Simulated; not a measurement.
## 1T-MnBr2 monolayer: dipole of the cell against applied field, fitted and tested on a withheld row

System: 1T-MnBr2 monolayer, 2 Br and 1 Mn in the cell. Cell as run: a = 3.760, b = 3.760, c = 20.996 Å, angles 90.0, 90.0, 120.0°, 3 atoms. From the study “1T-MnBr2 monolayer in a perpendicular field”.

Method: plane-wave DFT, LDA+U, built-in PAW; response to a field along the normal, atoms held. The program's warnings: stability check not made and xc potential rough in thin density. Semilocal functionals give gaps that are too small, and excitons are not included. Spin-orbit coupling is left out.

Computed values, one withheld:

```
applied field (V/Å)  dipole of the cell (e·Å)
               -0.2                   -0.0621
               -0.1                   -0.0311
                  0                    0.0000
                0.1                         ?
                0.2                    0.0621
               0.35                    0.1088
```

**Question.** Choose a law, fit it, and give the withheld dipole of the cell (applied field = 0.1 V/Å).

**Law.** In a weak field the induced dipole is proportional to the field, so the points should lie on a straight line whose intercept is the permanent dipole. In symbols, p = c0 + c1 F, with dipole of the cell in e·Å.

**Fit.** Least squares on 5 rows: the means are 0.05 for F and 0.01554 for the value; the sums about the means are Sxx = 0.2 and Sxy = 0.062145. So c1 = Sxy/Sxx = 0.310725 and c0 = 0.01554 − c1 × 0.05 = 3.7500e-6.

```
applied field (V/Å)  computed       fit  computed − fit
               -0.2   -0.0621  -0.06214         0.00004
               -0.1   -0.0311  -0.03107        -0.00003
                  0    0.0000   0.00000         0.00000
                0.2    0.0621   0.06215        -0.00005
               0.35    0.1088   0.10876         0.00004
```

The slope, 0.311 e Å²/V, is the response of the cell; times 14.40 eV Å it is a polarisability volume α of 4.47 Å³. Over the cell's area of 12.24 Å², 4πα/A = 4.59 Å, which in a slab model is d (1 − 1/ε).

**Prediction.** At applied field = 0.1 V/Å the law predicts 0.03108 e·Å. The computed value is 0.0311 e·Å, within one unit of its last digit of the prediction. The row lies between fitted rows, so this is an interpolation. The miss is of the size of the rounding of the printed values.

Wall times in the study that this comes from, which may hold more runs than are used here (LDA+U, spin-polarised, MnBr2, 3 atoms, k-mesh 18×18×1, cutoff 420 eV), all on 4 threads of Intel Xeon Platinum 8559C (Emerald Rapids), shared host:

| run | runs | wall time |
| --- | --- | --- |
| SCF, bands and DOS | 2 | 19 to 28 s each |
| SCF and bands | 4 | 14 to 15 s each |

[Logs are printed without paths, hosts, clocks, repeated set-up lines and the standing remarks that a program may print on its own settings, such as how far it seeks lower states.]

[Hosts, paths, dates, database ids (printed as entryN), source tags and the programs' standing remarks are cut or masked in the printed files.]

[Maps of the electrostatic potential energy from the program leave out the sawtooth potential of an applied field or a dipole correction, so their vacuum need not be flat; planar profiles and work functions include it.]
